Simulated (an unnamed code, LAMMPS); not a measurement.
# Glassy 44SiO2-26Al2O3-15K2O-15CaO (mol %) (91 atoms): cost and accuracy of settings, part 3 of 3

Aim: see how far forces, energy, pressure and gap of glassy 44SiO2-26Al2O3-15K2O-15CaO (mol %) (91 atoms) move when the settings change, and what each change costs. A setting counts as converged where the r.m.s. difference of forces stays under 1 % of the r.m.s. force.

unnamed code; Kohn-Sham DFT, PBE, PAW (set soft_2), plane waves.

The cell: 12 Si, 14 Al, 8 K, 4 Ca and 53 O. The quench rate of 25 K/ps far exceeds what a furnace or splat quench reaches. The network of bonds at the start is that of the classical potential that made the cell. Only the Γ point is sampled, in a cell whose shortest periodic width is 11 Å.

So far. Step 7 (Functional r2SCAN (500 eV)): Forces differ from the reference by 124 meV/Å r.m.s., 16 % of their size; the pressure by -4.2 GPa and the gap by +0.51 eV. It took 2 min and 9 cycles; the reference's time can't be set against it, since the two runs asked for unlike analyses. Step 8 (With scf.initial_density.chi_scale = 0.1): Forces differ from the reference by 0.015 meV/Å r.m.s., 0.002 % of their size, well within a tolerance of 1 %.

## Step 10: The reference in detail

The comparisons rest on this run, so its electronic structure is set out here.

Length of the force by element:

| element | coordination | atoms | mean length of the force (eV/Å) | spread | least | most |
| --- | --- | --- | --- | --- | --- | --- |
| Al | all | 14 | 1.08 | 0.334 | 0.225 | 1.53 |
| Ca | all | 4 | 0.814 | 0.211 | 0.508 | 1.10 |
| K | all | 8 | 0.410 | 0.167 | 0.120 | 0.611 |
| O | all | 53 | 1.42 | 0.573 | 0.370 | 3.29 |
| Si | all | 12 | 1.26 | 0.466 | 0.441 | 2.21 |

Intrinsic-atomic-orbital charges by element:

| element | coordination | atoms | mean charge (e) | spread | least | most |
| --- | --- | --- | --- | --- | --- | --- |
| Al | all | 14 | 1.31 | 0.0404 | 1.24 | 1.40 |
| Ca | all | 4 | 1.80 | 0.0199 | 1.77 | 1.82 |
| K | all | 8 | 0.879 | 0.0137 | 0.861 | 0.899 |
| O | all | 53 | -0.993 | 0.0836 | -1.22 | -0.889 |
| Si | all | 12 | 1.67 | 0.0447 | 1.55 | 1.71 |

Density of states as counts of states in windows of 1 eV (from the Fermi level), total and the larger projections:

| from (eV) | to (eV) | total | O p |
| --- | --- | --- | --- |
| -14 | -13 | 9.7 | 0.1 |
| -13 | -12 | 3.9 | 0.1 |
| -12 | -11 | 2.0 | 1.3 |
| -11 | -10 | 4.1 | 2.8 |
| -10 | -9 | 9.7 | 6.8 |
| -9 | -8 | 15.1 | 11.3 |
| -8 | -7 | 23.7 | 18.3 |
| -7 | -6 | 29.7 | 23.6 |
| -6 | -5 | 50.2 | 42.0 |
| -5 | -4 | 55.8 | 50.0 |
| -4 | -3 | 66.3 | 62.0 |
| -3 | -2 | 50.2 | 47.9 |
| -2 | -1 | 11.2 | 10.8 |
| -1 | 1 | 0.0 | 0.0 |
| 1 | 2 | 2.0 | 0.1 |
| 2 | 3 | 2.9 | 0.2 |
| 3 | 4 | 18.0 | 0.9 |
| 4 | 5 | 35.7 | 1.6 |

The curve was stored every 0.10 eV, coarse against its broadening of 0.08 eV, so these counts are rough.

Between -26 and -14 eV lie 164 more states.

The stored curve holds about 496 of the 520 electrons; the rest, give or take the few that broadening carries across the Fermi level, lie in deeper levels below its range.

The levels nearest the highest filled one (over half full), pooled over k-points and spins:

| level less the highest filled one (eV) | occupation |
| --- | --- |
| -0.365 | 2 |
| -0.332 | 2 |
| -0.207 | 2 |
| -0.109 | 2 |
| -0.0615 | 2 |
| 0 | 2 |
| 3.28 | 0 |
| 4.06 | 0 |
| 4.62 | 0 |
| 4.83 | 0 |
| 5.02 | 0 |
| 5.11 | 0 |

Valence density in the ac plane at fractional y = 0.387, with atoms of Si and Al and K and Ca and O within 0.2 Å of it. It is the smooth field of the valence electrons, not physical close to the nuclei.

Ten steps, logarithmic in the rise over the least value, from '_' (0.0 e/Å³) to '@' (6.2 e/Å³), each cell a mean:
```
%%**==--==##@@@@%%++::......::--------==++==--::....::==##@@
++==::::--**%%%%##==::..::--++++++==::::====--::......::==++
::......::--==++==--..::--++##%%##**==--==++++==::......::::
..__..::::::::::........--++##%%##++----==****++--::........
....--++****++::..______::--++**++--::::--==++==--::::::::::
..::++##%%%%##==..________..::::::......::------::::------::
..::++%%@@%%##==..____________________..::----......::--::::
....==**####**--..__________________..::--==--::....::::::..
....::--==--::....::::::::::::..____..::------::::::::::....
--------::......::------------::........::::::::::::::::..::
++****++--......--======--------::....__....::--====--::::--
**%%##**--......::------::..--==--::..____::==**%%%%**==--==
++****++--::......::--====----==--::..__..::++%%@@@@##==----
----====++++++--::--++****++----::::..____::==**%%%%**==::::
....--++%%@@%%**--==##%%%%**--::....__......::==++++==::....
....--**@@@@@@##====**%%##++--........::::::::::::::::::....
____::++##%%%%++--::==++==--::::--::::--====--::..::::--::..
____..::==++==::......::::::--++**++==--====----::======--..
......::::::..____________::++##%%##++----::::::--==++==--..
....::----::..____________..==**##**==::........::--==--::..
::::--====--::..____________::--==--::............::::::::..
====----------::..____________......::--------::....::::--==
##**==::::==++==--::..________....::--==++++==::....::==**##
@@##++--==**%%%%**==::..____....::--==++**++==::....::++%%@@
```
Columns run along a (10.7 Å), rows up along c (10.7 Å). Atoms in or near the plane, at fractional coordinates: Si at (0.43, 0.51), Si at (0.12, 0.06), Al at (0.81, 0.71), K at (0.15, 0.73), Ca at (0.18, 0.35), O at (0.82, 0.47), O at (0.23, 0.97), O at (0.99, 0.00).

Electrostatic potential energy in the ac plane at fractional y = 0.387, with atoms of Si and Al and K and Ca and O within 0.2 Å of it. With pseudopotentials it is smooth inside the atoms' cores, unlike the true potential.

Ten even steps from '0' (-42 eV) to '9' (11 eV), each cell a mean:
```
268775003898999872003799999952
899997325888898761002799999998
999999989988885244225789999999
999989999989984247778878999999
998655789999998789999987778999
986201479999999999999876666899
986200379999999999999866876899
998533689999999999999866766899
999888899999999999999987667999
999999999998767899999999889999
877999999974103799999999999988
734899999971000689999997337888
877898899974002799999994005888
999865678986567899999997337999
998510158962379999999997667899
997400037963489999999986676789
998621258999998888999976776799
999876788999987545799987666899
999988899999986213689999888999
999888999999986324789999999999
986557899999988777899999999999
872003799999999888999999988999
551001789999999998888999888875
044224347999999987667899988830
```
Columns run along a (10.7 Å; values clipped at the 3rd and 97th percentile), rows up along c (10.7 Å). Atoms in or near the plane, at fractional coordinates: Si at (0.43, 0.51), Si at (0.12, 0.06), Al at (0.81, 0.71), K at (0.15, 0.73), Ca at (0.18, 0.35), O at (0.82, 0.47), O at (0.23, 0.97), O at (0.99, 0.00).

Mean intrinsic-atomic-orbital charges: Al +1.31, Ca +1.80, K +0.88, O -0.99, Si +1.67 e.

## Step 11: Structure statistics

These statistics describe the geometry on which the runs were made.

Density 2.74 g/cm³, 13.57 Å³ an atom.

g(r), total and by pair (bins of 0.2 Å):

| r (Å) | total | O-O | O-Al | O-Si | O-K | O-Ca | Al-Al |
| --- | --- | --- | --- | --- | --- | --- | --- |
| 1.50 | 0.86 | 0.00 | 0.00 | 5.65 | 0.00 | 0.00 | 0.00 |
| 1.70 | 3.10 | 0.00 | 9.90 | 8.66 | 0.00 | 0.00 | 0.00 |
| 1.90 | 0.38 | 0.00 | 2.12 | 0.00 | 0.00 | 0.00 | 0.00 |
| 2.10 | 0.06 | 0.00 | 0.32 | 0.00 | 0.00 | 0.00 | 0.00 |
| 2.30 | 0.24 | 0.00 | 0.00 | 0.00 | 0.00 | 4.68 | 0.00 |
| 2.50 | 0.71 | 1.66 | 0.21 | 0.00 | 0.35 | 1.53 | 0.00 |
| 2.70 | 1.85 | 4.06 | 0.00 | 0.00 | 2.87 | 2.20 | 2.05 |
| 2.90 | 1.07 | 1.55 | 0.23 | 0.09 | 2.75 | 0.55 | 4.67 |
| 3.10 | 1.03 | 1.13 | 0.83 | 0.08 | 0.59 | 0.96 | 2.16 |
| 3.30 | 0.99 | 0.61 | 0.55 | 0.36 | 0.84 | 0.41 | 3.25 |
| 3.50 | 0.90 | 0.71 | 1.20 | 1.19 | 0.84 | 0.00 | 0.40 |
| 3.70 | 0.98 | 0.54 | 1.74 | 1.14 | 0.68 | 1.01 | 0.76 |
| 3.90 | 1.05 | 0.66 | 1.65 | 1.96 | 0.23 | 0.00 | 0.96 |
| 4.10 | 1.12 | 0.69 | 1.38 | 2.02 | 0.82 | 1.24 | 0.60 |
| 4.30 | 1.11 | 0.61 | 1.79 | 1.54 | 1.32 | 1.65 | 1.35 |
| 4.50 | 0.93 | 0.81 | 1.34 | 0.68 | 1.27 | 1.49 | 0.24 |
| 4.70 | 1.08 | 1.29 | 0.69 | 0.81 | 1.42 | 1.47 | 0.45 |
| 4.90 | 0.94 | 1.45 | 0.52 | 0.61 | 1.01 | 0.78 | 1.26 |
| 5.10 | 1.06 | 1.53 | 0.66 | 0.74 | 0.94 | 1.08 | 0.76 |
| 5.30 | 1.10 | 1.33 | 0.73 | 1.02 | 0.95 | 0.91 | 1.95 |

The surroundings of O85, which bears the longest force, nearest first, numbered as they follow in the input and with coordinates relative to it.

| atom | x | y | z | distance (Å) | intrinsic-atomic-orbital charge (e) | Fx | Fy | Fz (eV/Å) |
| --- | --- | --- | --- | --- | --- | --- | --- | --- |
| O85 | 0.00 | 0.00 | 0.00 | 0.00 | -1.17 | 0.84 | 0.56 | -3.13 |
| Si11 | -0.27 | -0.17 | 1.51 | 1.54 | 1.69 | 0.06 | 1.34 | 1.75 |
| Ca37 | 1.31 | 1.88 | -0.21 | 2.30 | 1.81 | -0.52 | -0.12 | 0.96 |
| O51 | 0.67 | 0.99 | 2.24 | 2.54 | -0.98 | 0.19 | 0.42 | -0.33 |
| O70 | 0.48 | -1.57 | 1.99 | 2.58 | -0.91 | 0.53 | -1.18 | -0.26 |
| K30 | 1.82 | -1.05 | -1.58 | 2.63 | 0.86 | -0.14 | -0.44 | 0.33 |
| K32 | -1.51 | 0.48 | -2.11 | 2.64 | 0.87 | -0.06 | 0.07 | 0.25 |
| O48 | -1.77 | -0.04 | 2.06 | 2.72 | -0.89 | -0.36 | -0.64 | 0.32 |

## Step 12: What came out

```
free energy per atom                             : -713.2964 eV/atom
pressure                                         : 7.288 GPa
r.m.s. force component                           : 0.786 eV/Å
gap (highest filled to lowest empty level) : 3.278 eV
wall time of the 6 DFT runs                      : 12 min
```

No finished run tests a higher cutoff or a denser k-mesh on its own, so convergence there is open. Of the numerical variants, scf.initial_density.chi_scale = 0.1 (0.002 %) and support functions low (0.10 %) stay within 1 % of the reference; cutoff 300 eV (3.7 %) lies over 1 %. Among the changes of functional, dispersion, potentials or spin set against this reference, functional r2SCAN (500 eV) moves the forces most, by 124 meV/Å r.m.s. (16 %). At 91 atoms the run with support functions low takes roughly 3.9 times the time of plane waves (whose run also made extra analyses, so the like-for-like ratio is larger), in 12 SCF cycles against 9. Differences between support functions and plane waves include what basis error the plane-wave run still has.

Filled and empty levels are parted by 3.28 eV (at Γ alone); a semilocal functional tends to put such gaps too low. In a disordered cell it changes from sample to sample, and tail or defect levels can set it.

Caveats: The geometry was minimised with a classical potential after classical dynamics and isn't relaxed at this level: its force components are 0.79 eV/Å r.m.s. The pressure of 7.3 GPa belongs to a cell and atoms that aren't relaxed at this level.

Wall times in the study that this comes from, which may hold more runs than are used here (K8Ca4Al14Si12O53, 91 atoms):

| program | run | level | k-mesh | cutoff | hardware | runs | wall time |
| --- | --- | --- | --- | --- | --- | --- | --- |
| unnamed code | SCF and DOS | PBE | 1×1×1 | 420 eV | 4 threads of Arm Neoverse N1, shared host | 2 | 47 to 65 s each |
| unnamed code | SCF and DOS | PBE, low-accuracy support functions | 1×1×1 | 420 eV | 4 threads of Arm Neoverse N1, shared host | 1 | 4.2 min |
| unnamed code | SCF and DOS | PBE | 1×1×1 | 1240 eV | 4 threads of Arm Neoverse N1, shared host | 1 | 3 min |
| unnamed code | SCF and DOS (altered settings) | PBE | 1×1×1 | 300 eV | 4 threads of Arm Neoverse N1, overloaded host | 1 | 72 s |
| unnamed code | SCF and DOS | r2SCAN | 1×1×1 | 500 eV | 4 threads of Arm Neoverse N1, shared host | 1 | 2 min |

[Logs are printed without paths, hosts, clocks, repeated set-up lines and the standing remarks that a program may print on its own settings, such as how far it seeks lower states.]

[Hosts, paths, dates, database ids (printed as entryN), source tags and the programs' standing remarks are cut or masked in the printed files.]
